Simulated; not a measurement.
## Quasiparticle gap of GaAs (4H polytype) (P6_3mc)

How far does one-shot GW move the PBEsol gap of GaAs (4H polytype) (P6_3mc)?

Method: PBEsol, then G0W0 on it, plane waves, PAW.

## (1) The starting structure

The structure is hexagonal, space group P6_3mc (No. 186). Conventional cell: a = 3.996 Å, b = 3.996 Å, c = 13.093 Å, α = 90.00°, β = 90.00°, γ = 120.00°. Nearest to Ga lie 4 As at 2.45 Å. Nearest to Ga lie 4 As at 2.45 to 2.46 Å. As has 4 Ga at 2.45 Å nearest. Nearest to As lie 4 Ga at 2.45 to 2.46 Å. Farther neighbours are not listed.

The structure was relaxed with PBEsol. This is not the form that GaAs usually takes at ambient conditions. The runs that relaxed it are not among those shown.

## (2) Bands along the symmetry lines

Levels along a band path, at the cheap level, show where the edges lie and whether the meshes to come will hold them.

This step: DFT, PBEsol, plane waves, PAW; PAW set soft_1.

Contents of input.yaml:

```yaml
crystal:
  lattice:
    - [3.9962242475, 0.0, 0.0]
    - [-1.9981121237, 3.4608317175, 0.0]
    - [0.0, 0.0, 13.0929562395]
  atoms:
    - { symbol: Ga, position: [0.0, 0.0, 0.0003025192] }
    - { symbol: Ga, position: [0.3333333333, 0.6666666667, 0.249807979] }
    - { symbol: Ga, position: [0.0, 0.0, 0.5003025192] }
    - { symbol: Ga, position: [0.6666666667, 0.3333333333, 0.749807979] }
    - { symbol: As, position: [0.0, 0.0, 0.1870754393] }
    - { symbol: As, position: [0.3333333333, 0.6666666667, 0.4378140625] }
    - { symbol: As, position: [0.0, 0.0, 0.6870754393] }
    - { symbol: As, position: [0.6666666667, 0.3333333333, 0.9378140625] }
kpoints:
  mp_grid: { grid: [6, 6, 2] }
  band_path:
    path:
      - [[0.0, 0.0, 0.0], [0.5, 0.0, 0.0], [0.33333333, 0.33333333, 0.0], [0.0, 0.0, 0.0], [0.0, 0.0, 0.5], [0.5, 0.0, 0.5], [0.33333333, 0.33333333, 0.5], [0.0, 0.0, 0.5]]
      - [[0.5, 0.0, 0.5], [0.5, 0.0, 0.0]]
      - [[0.33333333, 0.33333333, 0.5], [0.33333333, 0.33333333, 0.0]]
    npoints: 10
hamiltonian:
  xc: pbesol
  pseudopotentials: { kind: paw, paw: { folder: soft_1 }, xc_functional: pbe }
scf:
  occupations: { method: fermi_dirac, width: 0.02 }
  n_extra_bands: 6
output:
  eigenvalues: true
  write_density: true
  write_potential: true
  elf: true
  volumetric_format: npy
```

Launch:

```
> dft run input.yaml --threads 8 --pin off --max-ram 17510MiB --backend cpu --events-out ev --progress --plain --runs-dir out
```

Numbers of over 12 decimals in the logs are rounded to 6 here.

What it wrote:

```text
scf.n_extra_bands = 6 over 56 filled bands (N_el = 112.0): the run solves 62 bands
Engine: dft, aarch64-unknown-linux-gnu
Pseudopotentials: kind: paw
Pseudopotential: Ga, paw, valence charge 13, recommended cutoff 420 eV (normal), soft_1/Ga.paw
Pseudopotential: As, paw, valence charge 15, recommended cutoff 420 eV (normal), soft_1/As.paw
Functional definition: PBEsol
  exchange = pbesol_x
  correlation = pbesol_c
Crystal: 8 atoms, lattice volume = 181.079 Å³
Basis set: ecut = 420 eV, 3547 PW (Γ)
Bands: 62, of which v1, the nominal top of the filled ones, is band 56 counted from 1 (55 counted from 0)
Symmetry: 12 space group operations
Space group: P63mc (ITA 186), of the structure as read, at distance tolerance 5.7e-5 Å
k-points: 14 of 72
Non-local potential: Ga, projectors of the file, l = 0: 2, l = 1: 2, l = 2: 3, l = 3: 1
Non-local potential: As, projectors of the file, l = 0: 2, l = 1: 2, l = 2: 3, l = 3: 1
PAW form: soft (Blöchl's): semilocal exchange-correlation on the pseudo side does not see the compensation charge
PAW frozen core: Ga, regenerated for the run's functional, and the local potential with it (the file was generated under x = pbe(κ = 0.804, μ = 0.219515), c = pbe(β = 0.066725))
PAW frozen core: As, regenerated for the run's functional, and the local potential with it (the file was generated under x = pbe(κ = 0.804, μ = 0.219515), c = pbe(β = 0.066725))
PAW one-centre angular grid: Ga, 590 points (default); XC on 64 Gauss nodes
PAW one-centre angular grid: As, 590 points (default); XC on 64 Gauss nodes
Initial density: superposition of atomic densities (chi_scale 0.1, normalization cell, long waves kept (reshape's long-wave potential 0.00 eV rms))
Initial wavefunctions: pseudopotential atomic-orbital guess
Functional: x = pbesol(κ = 0.804, μ = 0.123457), c = pbesol(β = 0.046)
SCF iter   1: F=—  HF=-34227.848229 eV  |F-HF|=—  |Δ(HF+E_count)|=         —  Δρ=4.31e-2  dr2=1.88e0  ethr=3.10e-3  ⟨swp⟩=6.0  Hψ=2958  notcnv=0
preconditioner: auto → Resta (q_TF=auto, 2.518 Å⁻¹)  ε∞=4.0  [insulator: Δε(μ)=0.494 eV  Ē_g=13.579 eV  σ=0.020 eV  W_gap=1.00  n_scr=52 (ndim 8)  ℏωp=23.4 eV  f_vac=0.009  D(μ)=0.00/eV (n_scr^D=0)  ε∞_Penn≈4.0]
SCF iter   2: F=—  HF=-34227.565154 eV  |F-HF|=—  |Δ(HF+E_count)|=   2.83e-1  Δρ=2.38e-2  dr2=6.83e-1  ethr=1.67e-3  ⟨swp⟩=2.0  Hψ=1111  notcnv=0  defer=23
SCF iter   3: F=—  HF=-34227.391345 eV  |F-HF|=—  |Δ(HF+E_count)|=   1.74e-1  Δρ=2.48e-3  dr2=1.77e-2  ethr=6.10e-4  ⟨swp⟩=3.1  Hψ=1411  notcnv=0  defer=23
SCF iter   4: F=—  HF=-34227.386506 eV  |F-HF|=—  |Δ(HF+E_count)|=   4.84e-3  Δρ=2.15e-3  dr2=6.59e-3  ethr=1.58e-5  ⟨swp⟩=2.6  Hψ=1611  notcnv=0  defer=23
SCF iter   5: F=—  HF=-34227.388152 eV  |F-HF|=—  |Δ(HF+E_count)|=   1.65e-3  Δρ=9.28e-4  dr2=1.60e-3  ethr=5.89e-6  ⟨swp⟩=2.0  Hψ=1363  notcnv=0  defer=23
SCF iter   6: F=—  HF=-34227.388556 eV  |F-HF|=—  |Δ(HF+E_count)|=   4.05e-4  Δρ=3.65e-4  dr2=1.97e-4  ethr=1.43e-6  ⟨swp⟩=2.0  Hψ=1660  notcnv=0  defer=23
SCF iter   7: F=—  HF=-34227.388615 eV  |F-HF|=—  |Δ(HF+E_count)|=   5.88e-5  Δρ=6.95e-5  dr2=8.70e-6  ethr=1.75e-7  ⟨swp⟩=2.0  Hψ=1348  notcnv=0  defer=23
SCF iter   8: F=—  HF=-34227.388641 eV  |F-HF|=—  |Δ(HF+E_count)|=   2.58e-5  Δρ=1.59e-5  dr2=5.24e-7  ethr=7.77e-9  ⟨swp⟩=2.0  Hψ=1377  notcnv=0  defer=23
SCF iter   9: F=-34227.388642 eV  HF=-34227.388642 eV  |F-HF|=4.12e-8  |Δ(HF+E_count)|=   9.99e-7  Δρ=5.30e-6  dr2=4.75e-8  ethr=8.93e-11  ⟨swp⟩=8.5  Hψ=3065  notcnv=0
SCF 1 converged in 9 iterations: F = -34227.388642 eV  dr2 = 4.75e-8
  greatest PAW one-centre occupation: 0.999 electrons in one spin orbital (limit 2), on the As atom at site 7 (counted from 0), in its partial waves of l = 2
NSCF: frozen V_eff on 93 k-points
SCF converged after 9 iterations
Free energy (F): -34227.388642 eV
Harris-Foulkes:  -34227.388642 eV  (|F-HF|=4.12e-8)
Internal energy: -34227.388641 eV  (E = F + TS)
E sigma→0 (E₀):  -34227.388642 eV
Entropy (-TS):   -0.000000 eV (-0.000 meV/atom)
Fermi energy:    8.039546 eV
--- Per-component energies (eV) ---
  E_band       = -1296.396100
  E_kinetic    = 839.545649
  E_local      = -14668.484219  (includes V_loc(G=0)·N_el)
  E_nonlocal   = -1936.061082
  E_hartree    = 8534.989046
  E_xc         = -531.536117
  E_vxc        = -519.554262  (∫ρ·V_xc dr)
  E_paw        = -15693.109492  (= ΣΔE_a)
  E_vpaw       = -2081.818278  (= ΣTr[D̂ρ^β])
  E_aug_tail   = -0.000988  (compensation charges beyond the density's cutoff)
  E_ewald      = -10780.049077
  E_core_change = 7.317637  (= ΣΔE_core)
  E_smearing   = -0.000000  (= −TS)
  E_closure    = 0.000000  (closes the sum)
  Σ components = -34227.388642   (vs F -34227.388642, Δ=0.00e0)
--- Band table (eV; the first three rows and the last of 14) ---
  k-point 0: bands = [... 52 lower, 7.1417, 7.7316, 7.8129, 7.8129, 8.2522, 8.5778, 9.0369, 9.3438, ... 2 higher]
  k-point 1: bands = [... 52 lower, 7.5751, 7.5751, 7.5751, 7.5751, 8.7318, 8.7318, 9.4448, 9.4448, ... 2 higher]
  k-point 2: bands = [... 52 lower, 6.6608, 6.6739, 7.3388, 7.4743, 9.6754, 9.8380, 10.0611, 10.5871, ... 2 higher]
  k-point 13: bands = [... 52 lower, 5.3718, 5.3718, 5.6976, 5.6976, 9.9194, 9.9194, 11.1347, 11.1347, ... 2 higher]
```

Run time: 6.5 s. Hardware: 8 threads of Arm Neoverse V2, shared host; peak memory 1.2 GiB; 50 s of CPU time.

This step gave:

| Quantity | Value |
| --- | --- |
| filled bands | 56 |
| gap | 0.4393 eV |
| valence top at | Γ |
| conduction bottom at | Γ |
| least direct gap | 0.4393 eV |

The gap is direct, at Γ.

Electronic bands along the path, in eV, zero at the top of the highest nominally filled band:

| point | band 53 | band 54 | band 55 | band 56 | band 57 | band 58 | band 59 | band 60 |
| --- | --- | --- | --- | --- | --- | --- | --- | --- |
| Γ | -0.67 | -0.08 | 0.00 | 0.00 | 0.44 | 0.76 | 1.22 | 1.53 |
| halfway | -1.51 | -1.50 | -0.92 | -0.65 | 1.73 | 1.88 | 2.15 | 2.71 |
| M | -2.08 | -2.07 | -1.52 | -1.19 | 0.98 | 1.10 | 1.34 | 2.12 |
| halfway | -2.46 | -2.40 | -1.82 | -1.77 | 1.70 | 1.99 | 2.91 | 3.58 |
| K | -3.06 | -2.33 | -2.33 | -1.70 | 2.10 | 2.89 | 2.89 | 3.28 |
| halfway | -2.22 | -1.94 | -1.48 | -0.96 | 2.64 | 2.77 | 2.92 | 3.22 |
| Γ | -0.67 | -0.08 | 0.00 | 0.00 | 0.44 | 0.76 | 1.22 | 1.53 |
| halfway | -0.46 | -0.46 | -0.07 | -0.07 | 0.80 | 1.09 | 1.14 | 1.64 |
| A | -0.24 | -0.24 | -0.24 | -0.24 | 0.92 | 0.92 | 1.63 | 1.63 |
| halfway | -1.27 | -1.27 | -0.94 | -0.94 | 1.58 | 1.58 | 2.41 | 2.41 |
| L | -2.20 | -2.20 | -1.49 | -1.49 | 1.39 | 1.39 | 1.95 | 1.95 |
| halfway | -2.66 | -2.66 | -1.81 | -1.81 | 2.42 | 2.42 | 2.71 | 2.71 |
| H | -2.44 | -2.44 | -2.12 | -2.12 | 2.11 | 2.11 | 3.32 | 3.32 |
| halfway | -1.82 | -1.82 | -1.11 | -1.11 | 2.23 | 2.23 | 3.29 | 3.29 |
| A | -0.24 | -0.24 | -0.24 | -0.24 | 0.92 | 0.92 | 1.63 | 1.63 |
| jump to L | -2.20 | -2.20 | -1.49 | -1.49 | 1.39 | 1.39 | 1.95 | 1.95 |
| halfway | -2.21 | -1.78 | -1.78 | -1.27 | 1.24 | 1.29 | 1.47 | 2.03 |
| M | -2.08 | -2.07 | -1.52 | -1.19 | 0.98 | 1.10 | 1.34 | 2.12 |
| jump to H | -2.44 | -2.44 | -2.12 | -2.12 | 2.11 | 2.11 | 3.32 | 3.32 |
| halfway | -2.89 | -2.22 | -2.22 | -1.94 | 2.36 | 2.36 | 2.46 | 4.05 |
| K | -3.06 | -2.33 | -2.33 | -1.70 | 2.10 | 2.89 | 2.89 | 3.28 |

Valence density in the ac plane at fractional y = 0.000, with atoms of Ga and As within 0.2 Å of it. It is the smooth field of the valence electrons, not physical close to the nuclei.

Values in e/Å³, 24 rows by 14 columns, each cell a mean:
```
14  6  1  0  0  0  0  0  0  0  0  1  2  9
 1  0  0  0  0  0  0  0  0  0  0  0  0  0
 0  0  0  0  0  0  0  0  0  0  0  0  0  0
 0  0  0  0  0  0  0  0  0  0  0  0  0  0
 0  0  0  0  0  0  0  0  0  0  0  0  0  0
 0  0  0  0  0  0  0  0  0  0  0  0  0  0
11  5  1  1  0  0  0  0  0  0  0  1  2  7
33 16  2  1  0  0  0  0  0  0  0  1  5 21
 3  2  1  0  0  0  0  0  0  0  0  0  1  2
 1  0  0  0  0  0  0  0  0  0  0  0  0  0
 2  1  0  0  0  0  0  0  0  0  0  0  1  1
30 13  2  0  0  0  0  0  0  0  0  1  4 17
14  6  1  0  0  0  0  0  0  0  0  1  2  9
 1  0  0  0  0  0  0  0  0  0  0  0  0  0
 0  0  0  0  0  0  0  0  0  0  0  0  0  0
 0  0  0  0  0  0  0  0  0  0  0  0  0  0
 0  0  0  0  0  0  0  0  0  0  0  0  0  0
 0  0  0  0  0  0  0  0  0  0  0  0  0  0
11  5  1  1  0  0  0  0  0  0  0  1  2  7
33 16  2  1  0  0  0  0  0  0  0  1  5 21
 3  2  1  0  0  0  0  0  0  0  0  0  1  2
 1  0  0  0  0  0  0  0  0  0  0  0  0  0
 2  1  0  0  0  0  0  0  0  0  0  0  1  1
30 13  2  0  0  0  0  0  0  0  0  1  4 17
```
Columns run along a (4.0 Å), rows up along c (13.1 Å). Atoms in or near the plane, at fractional coordinates: Ga at (0.00, 0.00), Ga at (0.00, 0.50), As at (0.00, 0.19), As at (0.00, 0.69).

Electrostatic potential energy in the ac plane at fractional y = 0.000, with atoms of Ga and As within 0.2 Å of it. With pseudopotentials it is smooth inside the atoms' cores, unlike the true potential.

Ten even steps from '0' (-7 eV) to '9' (33 eV), each cell a mean:
```
87213333332147
22233333333322
44444433344444
44444444444444
44444433344444
11233333333321
42013333332003
96003344432028
10023444443100
12334444444322
32123444443212
99313444432159
87213333332147
22233333333322
44444433344444
44444444444444
44444433344444
11233333333321
42013333332003
96003344432028
10023444443100
12334444444322
32123444443212
99313444432159
```
Columns run along a (4.0 Å; values clipped at the 3rd and 97th percentile), rows up along c (13.1 Å). Atoms in or near the plane, at fractional coordinates: Ga at (0.00, 0.00), Ga at (0.00, 0.50), As at (0.00, 0.19), As at (0.00, 0.69).

## (3) The quasiparticle correction

G0W0 replaces the xc potential by the self-energy, built once from these orbitals. Only a window of levels is corrected, while the sums run over the empty bands that the input names. This step takes PAW set soft_1 files.

This step: G0W0 on PBEsol, plane waves, PAW; PAW set soft_1.

input.yaml, the sections that differ from step 2:

```yaml
kpoints:
  mp_grid: { grid: [6, 6, 2] }
scf:
  occupations: { method: fixed }
gw:
  n_empty_bands: 540
  ecut_chi: 120.0
  qp_bands: [v2, c2]
  qp_kpoints: band_edges
  screening: { model: contour_deformation }
# crystal, hamiltonian: as in step 2
# output: removed
```

What it wrote:

```text
[...]
Crystal: 8 atoms, lattice volume = 181.079 Å³
Basis set: ecut = 420 eV, 3547 PW (Γ)
Bands: 68, of which v1, the nominal top of the filled ones, is band 56 counted from 1 (55 counted from 0)
Symmetry: 12 space group operations
[...]
k-points: 14 of 72
[...]
SCF iter   1: F=—  HF=-34227.847796 eV  |F-HF|=—  |Δ(HF+E_count)|=         —  Δρ=4.32e-2  dr2=1.89e0  ethr=3.10e-3  ⟨swp⟩=4.8  Hψ=2957  notcnv=0  defer=129
[...]
SCF iter   9: F=-34227.388642 eV  HF=-34227.388642 eV  |F-HF|=2.22e-8  |Δ(HF+E_count)|=   5.51e-7  Δρ=4.26e-6  dr2=3.63e-8  ethr=8.93e-11  ⟨swp⟩=9.3  Hψ=4053  notcnv=0
SCF 1 converged in 9 iterations: F = -34227.388642 eV  dr2 = 3.63e-8
[...]
NSCF: frozen V_eff on 14 k-points
G₀W₀ screening: q 1/14
[... further progress lines ...]
SCF converged after 9 iterations
Free energy (F): -34227.388642 eV
[...]
Internal energy: -34227.388642 eV  (E = F + TS)
E sigma→0 (E₀):  -34227.388642 eV
Fermi energy:    7.812898 eV
[...]
--- Band table (eV; the first three rows and the last of 14) ---
  k-point 0: bands = [... 52 lower, 7.1417, 7.7316, 7.8129, 7.8129, 8.2522, 8.5778, 9.0369, 9.3438, ... 8 higher]
  k-point 1: bands = [... 52 lower, 7.5751, 7.5751, 7.5751, 7.5751, 8.7318, 8.7318, 9.4448, 9.4448, ... 8 higher]
  k-point 2: bands = [... 52 lower, 6.6608, 6.6739, 7.3388, 7.4743, 9.6754, 9.8380, 10.0611, 10.5871, ... 8 higher]
  k-point 13: bands = [... 52 lower, 5.3718, 5.3718, 5.6976, 5.6976, 9.9195, 9.9195, 11.1347, 11.1347, ... 8 higher]
--- G₀W₀: contour deformation, 8 samples at zero and on the imaginary axis and 2 off it, 72 q-points, 540 empty bands' worth ---
  eigenvalues of the whole cell's RPA ε∞ on this k-mesh (on a slab, of 1 + 4πα/V) = 38.9107, 54.7924, 54.7924; static W/v taken at q = 0 is 0.019834
  bands read: the sum over 596 bands ends inside a degenerate multiplet in 2 slots, whose members it reads at an even weight; the widest, k=0: bands 596 to 597 (counted from 1) at 1/2 each
  gw.qp_kpoints: band_edges: 10 of 14 stored k-points solved, in 1 pass; an edge of the gap read off the rows below is read off those points alone
    valence top: of the k-points left out ik 8 came nearest to being solved in a further pass, in band 56 (counted from 1, as in the quasiparticle table): it holds the edge there only if its correction is more favourable than any solved in that band by at least 0.962 eV; those differ by 0.062 eV
    conduction bottom: of the k-points left out ik 10 came nearest to being solved in a further pass, in band 57 (counted from 1, as in the quasiparticle table): it holds the edge there only if its correction is more favourable than any solved in that band by at least 1.068 eV; those differ by 0.320 eV
  `?` marks the rows in doubt; gw_qp.tsv's column doubts and the gw_qp event give each row's grounds
    ik  band        ε_KS         Σx   Σc(E_QP)       V_xc       Z   E_QP_lin       E_QP  E_QP is
     0    55      7.8129   -16.8166     1.0038   -15.4295  0.7446     7.4156     7.4295  root
     0    56      7.8129   -16.8166     1.0038   -15.4295  0.7446     7.4156     7.4295  root
     0    57      8.2522   -12.2014    -3.6322   -16.2393  0.7568     8.6752     8.6579  root
     0    58      8.5778    -9.8591    -3.6766   -13.7736  0.7569     8.8195     8.8157  root
     1    55      7.5751   -16.6201     1.0765   -15.1530  0.7432     7.1695     7.1845  root
     1    56      7.5751   -16.6201     1.0765   -15.1530  0.7432     7.1695     7.1845  root
     1    57      8.7318    -9.7930    -3.7252   -13.7641  0.7563     8.9818     8.9776  root
     1    58      8.7318    -9.7930    -3.7252   -13.7641  0.7563     8.9818     8.9776  root
     2    55      7.3388   -16.2306     1.0110   -14.8359  0.7431     6.9410     6.9550  root
     2    56      7.4743   -16.5912     1.1098   -15.0863  0.7427     7.0636     7.0793  root
     2    57      9.6754   -10.7354    -3.7714   -14.7694  0.7495     9.9428     9.9379  root
     2    58      9.8380    -9.3763    -3.9079   -13.4827  0.7504    10.0390    10.0365  root
     3    55      7.1996   -16.3744     1.1949   -14.7764  0.7408     6.7795     6.7966  root
     3    56      7.1996   -16.3744     1.1949   -14.7764  0.7408     6.7795     6.7966  root
     3    57      9.7199    -9.2833    -3.8830   -13.3731  0.7514     9.9294     9.9266  root
     3    58      9.7199    -9.2833    -3.8830   -13.3731  0.7514     9.9294     9.9266  root
     4    55      6.4774   -15.6082     1.2845   -13.9184  0.7364     6.0543     6.0720  root
     4    56      6.8807   -16.3214     1.3411   -14.5637  0.7381     6.4442     6.4641  root
     4    57      9.1916    -8.4816    -3.7256   -12.3370  0.7575     9.3224     9.3215  root
     4    58      9.3147    -9.0781    -3.7589   -13.0150  0.7556     9.4946     9.4926  root
     5    55      6.5797   -16.1200     1.4414   -14.2548  0.7354     6.1338     6.1559  root
     5    56      6.5797   -16.1200     1.4414   -14.2548  0.7354     6.1338     6.1559  root
     5    57      9.2027    -8.5290    -3.7291   -12.3955  0.7571     9.3412     9.3401  root
     5    58      9.2027    -8.5290    -3.7291   -12.3955  0.7571     9.3412     9.3401  root
     6    55      6.2898   -15.8495     1.4672   -13.9574  0.7335     5.8424     5.8649  root
     6    56      6.6279   -16.2382     1.4429   -14.3705  0.7360     6.1807     6.2031  root
     6    57      8.7963    -9.2568    -3.6563   -13.1030  0.7586     8.9884     8.9862  root
     6    58      8.9155    -8.2459    -3.6956   -12.0580  0.7597     9.0326     9.0319  root
     7    55      6.3211   -16.0455     1.5488   -14.0655  0.7330     5.8649     5.8899  root
     7    56      6.3211   -16.0455     1.5488   -14.0655  0.7330     5.8649     5.8899  root
     7    57      9.2014    -8.1758    -3.7613   -12.0462  0.7575     9.3111     9.3104  root
     7    58      9.2014    -8.1758    -3.7613   -12.0462  0.7575     9.3111     9.3104  root
    12    55      5.4844   -15.4116     1.7829   -13.1886  0.7222     5.0184     5.0441  root
    12    56      6.1127   -16.0109     1.5813   -13.9993  0.7315     5.6579     5.6824  root
    12    57      9.9115    -8.7200    -4.0268   -12.9486  0.7522    10.1160    10.1133  root
    12    58     10.6982    -8.5301    -4.1672   -12.8616  0.7445    10.8641    10.8624  root
    13    55      5.6976   -15.6860     1.7460   -13.4951  0.7249     5.2297     5.2527  root ?
    13    56      5.6976   -15.6860     1.7460   -13.4951  0.7249     5.2297     5.2527  root ?
    13    57      9.9195    -7.4555    -3.8954   -11.4370  0.7567    10.0059    10.0055  root
    13    58      9.9195    -7.4555    -3.8954   -11.4370  0.7567    10.0059    10.0055  root
```

The job ended after 16 min (8 threads; peak memory 8.5 GiB; 2 h of CPU time).

Numbers from this step:

| Property | Result |
| --- | --- |
| bands summed | 596 |
| RPA ε∞ on this mesh (eigenvalues) | 38.91, 54.79, 54.79 |
| plane waves in the screening matrix | 563 |
| q-points in the mesh | 72 |
| G0W0 gap on the mesh | 1.228 eV |
| k of the valence top | 0, 0, 0 |
| k of the conduction bottom | 0, 0, 0 |
| starting gap on the mesh | 0.4393 eV |
| Z at the valence top | 0.7446 |
| Z at the conduction bottom | 0.7568 |
| least direct G0W0 gap on the computed points | 1.228 eV |

The gap on the mesh goes from 0.44 eV to 1.23 eV, a correction of +0.79 eV. Between the two edge states, bare exchange in place of the xc potential would open the gap by 5.43 eV, and correlation takes back 4.64 eV.

Limits: finite bands, cutoff and mesh; mesh may overstate the screening; no spin-orbit coupling; coarse k mesh. v1 is the top filled band, c1 the lowest empty one. Levels before and after the correction, in eV, zero at the valence-band top of each column:

|  | conduction bottom | valence top |
| --- | --- | --- |
| Kohn-Sham | 0.44 | 0.00 |
| G0W0 | 1.23 | 0.00 |

|  | level | occupation | energy (eV) |
| --- | --- | --- | --- |
| Kohn-Sham | Γ v2-v1 | 2 | 0.000 |
| Kohn-Sham | Γ c1 | 0 | 0.439 |
| Kohn-Sham | Γ c2 | 0 | 0.765 |
| G0W0 | Γ v2-v1 | 2 | 0.000 |
| G0W0 | Γ c1 | 0 | 1.228 |
| G0W0 | Γ c2 | 0 | 1.386 |

[end of part 1 of 2]

[Paths, hosts, dates, memory and timing lines, banners, echoed tables and standing remarks are left out of the program output.]

[Logs are printed without paths, hosts, clocks, repeated set-up lines and the standing remarks that a program may print on its own settings, such as how far it seeks lower states.]

[Runs of the session that timed out or met a known fault of the program may be left out.]

[Cells called generated may have been cut or substituted from an entry of the Crystallography Open Database or the Materials Project.]

[Hosts, paths, dates, database ids (printed as entryN), source tags and the programs' standing remarks are cut or masked in the printed files.]
